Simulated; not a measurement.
# Simulated STM of Ir(110) with every second atom of each close-packed row removed, part 3 of 3

Aim: Tersoff-Hamann images and vacuum spectra of Ir(110) with every second atom of each close-packed row removed.

Plane-wave DFT, LDA, built-in PAW (the session's first sound run).

So far, work function, upper face (eV): step 2 (relaxing the slab) 5.16.

### Step 3. Images and spectra (continued)

Level of this step: plane-wave DFT, LDA, built-in PAW; Tersoff-Hamann images.

Band density in the cb plane at fractional x = 0.000, with atoms of Ir within 0.2 Å of it.

Values in units of 1e-1 Å⁻³, 8 rows by 16 columns, each cell a mean:
```
0.0 0.0 0.0 0.0 0.4 3.7 4.2 0.6 3.1 1.6 4.3 7.1 1.0 0.0 0.0 0.0
0.0 0.0 0.0 0.0 0.2 0.9 0.7 0.2 0.6 0.4 0.9 2.1 0.4 0.0 0.0 0.0
0.0 0.0 0.0 0.0 0.2 1.3 1.2 0.2 1.2 0.7 0.1 0.2 0.1 0.0 0.0 0.0
0.0 0.0 0.0 0.0 0.4 3.6 4.2 0.6 3.4 1.9 0.2 0.0 0.0 0.0 0.0 0.0
0.0 0.0 0.0 0.0 0.4 3.2 3.5 0.5 3.0 1.7 0.1 0.1 0.0 0.0 0.0 0.0
0.0 0.0 0.0 0.0 0.2 0.8 0.7 0.1 0.6 0.4 0.2 0.4 0.1 0.0 0.0 0.0
0.0 0.0 0.0 0.0 0.2 1.5 1.4 0.3 1.2 0.7 1.8 3.8 0.6 0.0 0.0 0.0
0.0 0.0 0.0 0.0 0.4 4.1 5.0 0.6 3.1 1.4 4.2 6.7 1.0 0.0 0.0 0.0
```
Columns run along c (16.0 Å, from fractional 0.12 to 0.83 of the cell), rows up along b (5.4 Å). Atoms in or near the plane, at fractional coordinates: Ir at (0.38, 0.00), Ir at (0.38, 0.50), Ir at (0.50, 0.00), Ir at (0.50, 0.50), Ir at (0.61, 0.00).

By hand: a state at energy E under a flat barrier decays with κ = 0.512 √(barrier in eV) Å⁻¹. For the window at +0.05 V the mean barrier is 5.17 − (+0.03) = 5.15 eV, so κ = 1.16 Å⁻¹ for states at the zone centre; the fit gives 1.24 Å⁻¹. It is larger, as for states with momentum along the surface, which decay faster.

Over the biases and setpoints the corrugation runs from 0.18 to 1.3 Å.

### Step 4. A changed input

A run with a changed input: it repeats the earlier run that gave the images with kpoints.mp_grid.grid from [16, 12, 1] to [4, 3, 1]; its output block differs too.

input.yaml reads:

```yaml
crystal:
  lattice:
    - [3.84, 0.0, 0.0]
    - [0.0, 5.4305800795, 0.0]
    - [0.0, 0.0, 22.4305800795]
  atoms:
    - { symbol: Ir, position: [0.0, 0.0, 0.3789469541] }
    - { symbol: Ir, position: [0.0, 0.5, 0.3789469541] }
    - { symbol: Ir, position: [0.5, 0.25, 0.4394734771] }
    - { symbol: Ir, position: [0.5, 0.75, 0.4394734771] }
    - { symbol: Ir, position: [0.0, 0.0, 0.4954182042] }
    - { symbol: Ir, position: [0.0, 0.5, 0.4960970915] }
    - { symbol: Ir, position: [0.5, 0.2559284437, 0.5574846737] }
    - { symbol: Ir, position: [0.5, 0.7440715563, 0.5574846737] }
    - { symbol: Ir, position: [0.0, 0.0, 0.6070377388] }
kpoints:
  mp_grid: { grid: [4, 3, 1] }
hamiltonian:
  xc: lda
scf:
  occupations: { method: fermi_dirac, width: 0.05 }
  convergence: { dr2_threshold: 1.0e-09 }
  n_extra_bands: 20
efield:
  axis: 3
  dipole_correction: true
  ramp_position: 0.97
  ramp_width: 0.06
output:
  band_densities: [{ e_range: [-0.4, 0] }, { e_range: [0, 0.4] }]
  write_potential: true
  write_density: true
  volumetric_format: npy
```

Started as:

```
> dft run input.yaml --threads 4 --pin off --max-ram 6144MiB --backend cpu --events-out ev --progress --plain --runs-dir out
```

Numbers of over 12 decimals in the logs are rounded to 6 here.

What it wrote:

```text
[...]
Crystal: 9 atoms, lattice volume = 467.754 Å³
Basis set: ecut = 420 eV, 9141 PW (Γ)
Bands: 97, of which v1, the nominal top of the filled ones, is band 77 counted from 1 (76 counted from 0)
Symmetry: 4 space group operations
[...]
k-points: 6 of 12
[...]
SCF iter   1: F=—  HF=-104959.898260 eV  |F-HF|=—  |Δ(HF+E_count)|=         —  Δρ=8.54e-3  dr2=1.67e0  ethr=1.77e-3  p=-0.009 e·Å  D=-3.41e-3 V/Å  ΔV_dip=0.08 eV  dr2_dipole=4.46e-1  V_vac-E_F(+/−)=5.13/5.05 eV  ⟨swp⟩=8.3  Hψ=2662  notcnv=0  defer=9
[...]
SCF iter  13: F=-104959.852177 eV  HF=-104959.852177 eV  |F-HF|=4.80e-10  |Δ(HF+E_count)|=   2.44e-9  Δρ=2.31e-7  dr2=5.53e-10  ethr=1.00e-12  p=0.004 e·Å  D=1.48e-3 V/Å  ΔV_dip=-0.03 eV  dr2_dipole=3.51e-12  V_vac-E_F(+/−)=5.22/5.25 eV  ⟨swp⟩=11.8  Hψ=2264  notcnv=0
SCF 1 converged in 13 iterations: F = -104959.852177 eV  dr2 = 5.53e-10
[...]
SCF converged after 13 iterations
Free energy (F): -104959.852177 eV
[...]
Internal energy: -104959.709918 eV  (E = F + TS)
E sigma→0 (E₀):  -104959.781048 eV
Entropy (-TS):   -0.142259 eV (-15.807 meV/atom)
Fermi energy:    3.051174 eV
Dipole field:    D = 0.001480 V/Å  (p = 0.003825 e·Å, saw-weighted, corrected)
Work function:   Φ+ = 5.2164 eV   Φ− = 5.2496 eV
[...]
--- Band table (eV; the first three rows and the last of 6) ---
  k-point 0: bands = [... 73 lower, 2.9033, 2.9449, 3.2685, 3.4588, 3.7070, 3.7598, 3.8192, 3.8328, ... 16 higher]
  k-point 1: bands = [... 73 lower, 2.7086, 2.8144, 2.9311, 2.9578, 3.1624, 3.4170, 3.5084, 3.6429, ... 16 higher]
  k-point 2: bands = [... 73 lower, 2.7423, 2.9335, 3.0568, 3.0760, 3.3218, 3.3407, 3.6379, 3.9604, ... 16 higher]
  k-point 5: bands = [... 73 lower, 2.1998, 2.4741, 2.6372, 2.7262, 3.0999, 3.1543, 3.2275, 3.4340, ... 16 higher]
--- Band densities, each state counted as filled ---
  window                                       electrons  max residual (eV)  cut levels
  e_range: [-0.4, 0]                            5.833333             3.0e-6           0
  e_range: [0, 0.4]                             6.500000             4.6e-6           0
```

Wall time 6.3 s (4 threads of INTEL XEON PLATINUM 8581C at 2.10GHz (Emerald Rapids), shared host); peak memory 1.2 GiB; 23 s of CPU time.

| quantity | this run | earlier run | difference |
| --- | --- | --- | --- |
| work function, upper face (eV) | 5.216 | 5.173 | 0.043 |
| work function, lower face (eV) | 5.250 | 5.226 | 0.024 |
| dipole along the normal (e·Å) | 0.003825 | 0.006117 | -0.0023 |
| decay constant at -0.4 V (Å⁻¹) | 1.250 | 1.291 | -0.040 |
| corrugation at -0.4 V, setpoint from 3 Å (Å) | 0.7045 | 0.6796 | 0.025 |
| decay constant at +0.4 V (Å⁻¹) | 1.423 | 1.253 | 0.17 |
| corrugation at +0.4 V, setpoint from 3 Å (Å) | 0.6549 | 0.8972 | -0.24 |

What moves beyond 0.01 in its unit (for the dipole 0.5 % and 5e-5 e·Å, for corrugations under 0.1 Å a tenth of their size): dipole along the normal (-0.00229 e·Å), corrugation at +0.4 V, setpoint from 3 Å (-0.242 Å), decay constant at +0.4 V (+0.17 Å⁻¹), work function, upper face (+0.0435 eV) and decay constant at -0.4 V (-0.0402 Å⁻¹), among others.

The change shows in the results, which are not taken further.

### Step 5. A changed input

This step: plane-wave DFT, LDA, built-in PAW; Tersoff-Hamann images, but for the change named below.

Another changed input: it repeats the earlier run that gave the images with crystal.symmetry to detect: false and hamiltonian.dispersion to d3bjatm; its output block differs too.

Edit input.yaml of step 4 so:

```diff
@@ -15,6 +15,8 @@
     - { symbol: Ir, position: [0.0, 0.0, 0.6070377388] }
+  symmetry: { detect: false }
 kpoints:
-  mp_grid: { grid: [4, 3, 1] }
+  mp_grid: { grid: [16, 12, 1] }
 hamiltonian:
   xc: lda
+  dispersion: d3bjatm
 scf:
```

What it wrote:

```text
Warning: the engine holds no damping parameters fitted to this dispersion correction and functional, so the run takes those fitted to pbe (hamiltonian.dispersion, under Limitations)
[...]
Crystal: 9 atoms, lattice volume = 467.754 Å³
Basis set: ecut = 420 eV, 9141 PW (Γ)
Bands: 97, of which v1, the nominal top of the filled ones, is band 77 counted from 1 (76 counted from 0)
Symmetry: 1 space group operations
k-points: 98 of 192 (time reversal used)
[...]
SCF iter   1: F=—  HF=-104963.928188 eV  |F-HF|=—  |Δ(HF+E_count)|=         —  Δρ=8.25e-3  dr2=1.92e0  ethr=1.77e-3  p=-0.009 e·Å  D=-3.41e-3 V/Å  ΔV_dip=0.08 eV  dr2_dipole=5.56e-1  V_vac-E_F(+/−)=5.10/5.03 eV  ⟨swp⟩=8.0  Hψ=42460  notcnv=0  defer=254
[...]
SCF iter  12: F=-104963.882700 eV  HF=-104963.882700 eV  |F-HF|=1.31e-10  |Δ(HF+E_count)|=   1.25e-9  Δρ=1.08e-7  dr2=1.25e-10  ethr=1.00e-12  p=0.006 e·Å  D=2.36e-3 V/Å  ΔV_dip=-0.05 eV  dr2_dipole=3.44e-12  V_vac-E_F(+/−)=5.17/5.23 eV  ⟨swp⟩=14.2  Hψ=28743  notcnv=0
SCF 1 converged in 12 iterations: F = -104963.882700 eV  dr2 = 1.25e-10
[...]
SCF converged after 12 iterations
Free energy (F): -104963.882700 eV
[...]
Internal energy: -104963.770820 eV  (E = F + TS)
E sigma→0 (E₀):  -104963.826760 eV
Entropy (-TS):   -0.111880 eV (-12.431 meV/atom)
Fermi energy:    3.082152 eV
Dipole field:    D = 0.002365 V/Å  (p = 0.006114 e·Å, saw-weighted, corrected)
Work function:   Φ+ = 5.1729 eV   Φ− = 5.2260 eV
[...]
--- Band table (eV; the first three rows and the last of 98) ---
  k-point 0: bands = [... 73 lower, 2.8986, 2.9694, 3.2855, 3.4620, 3.7228, 3.7652, 3.8115, 3.8346, ... 16 higher]
  k-point 1: bands = [... 73 lower, 2.9285, 2.9475, 3.2723, 3.4194, 3.7371, 3.7446, 3.7666, 3.8126, ... 16 higher]
  k-point 2: bands = [... 73 lower, 2.8843, 2.8949, 3.2649, 3.3074, 3.5491, 3.7335, 3.7815, 3.8018, ... 16 higher]
  k-point 97: bands = [... 73 lower, 2.1607, 2.1939, 2.5361, 2.6239, 2.9354, 3.0823, 3.2221, 3.6870, ... 16 higher]
--- Band densities, each state counted as filled ---
  window                                       electrons  max residual (eV)  cut levels
  e_range: [-0.4, 0]                            5.697917             4.9e-6           0
  e_range: [0, 0.4]                             5.656250             2.5e-5           0
```

Elapsed: 91 s, on 4 threads; peak memory 4.4 GiB.

Numbers from this step:

```
energy at zero smearing        : -104963.8268 eV
dipole along the normal        : 0.006114 e·Å
step between the vacuum levels : -0.05305 eV
```

Tip height over the top atom over a1 and a2. Constant current at the density 6.743e-05 e/Å^3, sample bias -0.4 V.

Ten even steps from '_' (2.54 Å) to '@' (3.22 Å):
```
@@@@@@@@@@@@@@@@@@@@@@@@@@@@@@@@@@@@@@@@@@@@@@@@@@@@@@
@@@@@@@@@@@@@@@@@@%%%%%%%%%%%%%%%%%%%%@@@@@@@@@@@@@@@@
@@%%%%%%%%%%%%%%%%%%%%%%%%%%%%%%%%%%%%%%%%%%%%%%%%%%%%
%%%%%%%%%%####################################%%%%%%%%
######********************++++********************####
++++++++++++++++++====================++++++++++++++++
======--------------------------------------------====
::::::::::::::............................::::::::::::
______________________________________________________
______________________________________________________
______________________________________________________
::::::::::::::............................::::::::::::
======--------------------------------------------====
++++++++++++++++++====================++++++++++++++++
######********************++++********************####
%%%%%%%%%%####################################%%%%%%%%
@@%%%%%%%%%%%%%%%%%%%%%%%%%%%%%%%%%%%%%%%%%%%%%%%%%%%%
@@@@@@@@@@@@@@@@@@%%%%%%%%%%%%%%%%%%%%@@@@@@@@@@@@@@@@
@@@@@@@@@@@@@@@@@@@@@@@@@@@@@@@@@@@@@@@@@@@@@@@@@@@@@@
@@@@@@@@@@@@@@@@@@@@@@@@@@@@@@@@@@@@@@@@@@@@@@@@@@@@@@
```
Columns: a1 from 0 to 0.963; rows upwards: a2 from 0 to 0.95.

Tip height over the top atom over a1 and a2. Constant current at the density 4.746e-05 e/Å^3, sample bias +0.4 V.

Values in Å, 12 rows by 16 columns, each cell a mean:
```
3.25 3.25 3.24 3.23 3.21 3.18 3.16 3.13 3.13 3.14 3.17 3.19 3.22 3.23 3.24 3.25
3.19 3.18 3.17 3.16 3.13 3.11 3.07 3.05 3.04 3.06 3.09 3.12 3.14 3.17 3.18 3.18
3.07 3.07 3.06 3.04 3.01 2.97 2.94 2.91 2.90 2.92 2.95 2.99 3.02 3.05 3.06 3.07
2.88 2.87 2.85 2.83 2.79 2.76 2.72 2.69 2.69 2.70 2.73 2.77 2.81 2.84 2.86 2.87
2.65 2.64 2.62 2.60 2.57 2.54 2.52 2.50 2.50 2.51 2.53 2.56 2.58 2.61 2.63 2.64
2.47 2.46 2.45 2.44 2.42 2.40 2.39 2.39 2.38 2.39 2.40 2.41 2.43 2.44 2.46 2.47
2.56 2.55 2.54 2.52 2.50 2.47 2.45 2.44 2.44 2.45 2.46 2.48 2.51 2.53 2.55 2.56
2.79 2.78 2.77 2.74 2.71 2.68 2.64 2.62 2.61 2.63 2.65 2.69 2.72 2.76 2.78 2.79
3.00 2.99 2.98 2.95 2.92 2.88 2.85 2.82 2.81 2.83 2.86 2.90 2.93 2.96 2.98 2.99
3.15 3.15 3.14 3.12 3.09 3.06 3.03 3.01 3.00 3.01 3.04 3.08 3.10 3.13 3.14 3.15
3.23 3.23 3.22 3.21 3.19 3.16 3.13 3.11 3.10 3.12 3.14 3.17 3.20 3.21 3.22 3.23
3.26 3.26 3.26 3.25 3.23 3.20 3.18 3.16 3.15 3.16 3.19 3.21 3.24 3.25 3.26 3.26
```
Columns: a1 from 0 to 0.963; rows upwards: a2 from 0 to 0.95.

```csv
quantity,this run,earlier run,difference
"work function, upper face (eV)",5.173,5.173,1.1e-5
"work function, lower face (eV)",5.226,5.226,-1.2e-5
dipole along the normal (e·Å),0.006114,0.006117,-2.7e-6
decay constant at -0.4 V (Å⁻¹),1.291,1.291,-1.5e-7
"corrugation at -0.4 V, setpoint from 3 Å (Å)",0.6796,0.6796,2.1e-7
decay constant at +0.4 V (Å⁻¹),1.253,1.253,-8.5e-7
"corrugation at +0.4 V, setpoint from 3 Å (Å)",0.8972,0.8972,-1.8e-7
```

Nothing in the table moves by 0.01 in its unit (for the dipole 0.5 % and 5e-5 e·Å).

### Step 6. Summary of results

| Quantity | Value |
| --- | --- |
| work function | 5.17 eV |
| filled states, sample bias -0.05 V, setpoint the mean density at 3 Å | corrugation 0.30 Å, highest 1.4 Å off the nearest upper atom (Ir) |
| filled states, sample bias -0.05 V, setpoint the mean density at 5 Å | corrugation 0.18 Å, highest 1.4 Å off the nearest upper atom (Ir) |
| filled states, sample bias -0.4 V, setpoint the mean density at 3 Å | corrugation 0.68 Å, highest over Ir |
| filled states, sample bias -0.4 V, setpoint the mean density at 5 Å | corrugation 0.33 Å, highest 1.4 Å off the nearest upper atom (Ir) |
| filled states, sample bias -1.2 V, setpoint the mean density at 3 Å | corrugation 0.71 Å, highest over Ir |
| filled states, sample bias -1.2 V, setpoint the mean density at 5 Å | corrugation 0.34 Å, highest over Ir |
| empty states, sample bias +0.05 V, setpoint the mean density at 3 Å | corrugation 0.98 Å, highest over Ir |
| empty states, sample bias +0.05 V, setpoint the mean density at 5 Å | corrugation 0.56 Å, highest 1.4 Å off the nearest upper atom (Ir) |
| empty states, sample bias +0.4 V, setpoint the mean density at 3 Å | corrugation 0.90 Å, highest over Ir |
| empty states, sample bias +0.4 V, setpoint the mean density at 5 Å | corrugation 0.43 Å, highest over Ir |
| empty states, sample bias +1.2 V, setpoint the mean density at 3 Å | corrugation 1.3 Å, highest over Ir |
| empty states, sample bias +1.2 V, setpoint the mean density at 5 Å | corrugation 0.55 Å, highest over Ir |

What this shows: The bright spots lie over a site between the upper atoms or, by bias and height, over Ir in the filled states and over Ir or, by bias and height, over a site between the upper atoms in the empty states, with corrugations from 0.18 to 1.3 Å. Between 3 and 5 Å the density falls as exp(−2κz) with κ from 1.15 to 1.34 Å⁻¹, so the current drops by a factor of 9.9 to 15 per ångström. Windows of 0.1 eV or less hold few states of the mesh, so their images are sensitive to sampling. The Tersoff-Hamann model takes an s-wave tip and leaves out forces between tip and sample. The in-plane cell was held at the value typed in, not relaxed. Spin-orbit coupling is left out, which matters for the bands of elements this heavy.

[Logs are printed without paths, hosts, clocks, repeated set-up lines and the standing remarks that a program may print on its own settings, such as how far it seeks lower states.]

[Hosts, paths, dates, database ids (printed as entryN), source tags and the programs' standing remarks are cut or masked in the printed files.]
